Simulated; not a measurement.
## 1T-MnSTe bilayer, AA: dipole of the cell against applied field, fitted and tested on a withheld row

System: 1T-MnSTe bilayer, AA, 2 Te, 2 Mn and 2 S in the cell. Cell as run: a = 3.610, b = 3.610, c = 26.806 Å, angles 90.0, 90.0, 120.0°, 6 atoms. From the study “1T-MnSTe bilayer (AA) in a perpendicular field”.

Method: plane-wave DFT, PBE+U-D3(BJ), built-in PAW; response to a field along the normal, atoms held. The program's warnings: filled band counts differ across k points, stability check not made and xc potential rough in thin density. There is no gap over 0.03 eV, with or without the field. Spin-orbit coupling is left out, which matters for the bands of elements this heavy.

Computed values, one withheld:

| applied field (V/Å) | dipole of the cell (e·Å) |
| --- | --- |
| -0.05 | -0.1071 |
| 0 | -0.0721 |
| 0.05 | ? |
| 0.1 | -0.0020 |
| 0.2 | 0.0680 |
| 0.3 | 0.1382 |

Fit the rows given and predict the dipole of the cell at applied field = 0.05 V/Å.

**Law.** In a weak field the induced dipole is proportional to the field, so the points should lie on a straight line whose intercept is the permanent dipole. In symbols, p = c0 + c1 F, with dipole of the cell in e·Å.

**Fit.** Least squares on 5 rows: the means are 0.11 for F and 0.005 for the value; the sums about the means are Sxx = 0.082 and Sxy = 0.057465. So c1 = Sxy/Sxx = 0.700793 and c0 = 0.005 − c1 × 0.11 = -0.072087.

| applied field (V/Å) | computed | fit | computed − fit |
| --- | --- | --- | --- |
| -0.05 | -0.1071 | -0.10713 | 0.00003 |
| 0 | -0.0721 | -0.07209 | -0.00001 |
| 0.1 | -0.0020 | -0.00201 | 0.00001 |
| 0.2 | 0.0680 | 0.06807 | -0.00007 |
| 0.3 | 0.1382 | 0.13815 | 0.00005 |

The slope, 0.701 e Å²/V, is the response of the cell; times 14.40 eV Å it is a polarisability volume α of 10.1 Å³. Over the cell's area of 11.29 Å², 4πα/A = 11.2 Å, which in a slab model is d (1 − 1/ε).

**Prediction.** At applied field = 0.05 V/Å the law predicts -0.03705 e·Å. The computed value is -0.0370 e·Å, within one unit of its last digit of the prediction. The row lies between fitted rows, so this is an interpolation. The miss is of the size of the rounding of the printed values.

Wall times in the study that this comes from, which may hold more runs than are used here (PBE+U-D3(BJ), spin-polarised, MnTeS, 6 atoms, k-mesh 18×18×1, cutoff 420 eV), all on 4 threads of Arm Neoverse V1, shared host:

| run | runs | wall time |
| --- | --- | --- |
| SCF, bands and DOS | 2 | 1.9 min each |
| SCF and bands | 4 | 99 s to 1.7 min each |

[Hosts, paths, dates, database ids (printed as entryN), source tags and the programs' standing remarks are cut or masked in the printed files.]

[Maps of the electrostatic potential energy from the program leave out the sawtooth potential of an applied field or a dipole correction, so their vacuum need not be flat; planar profiles and work functions include it.]
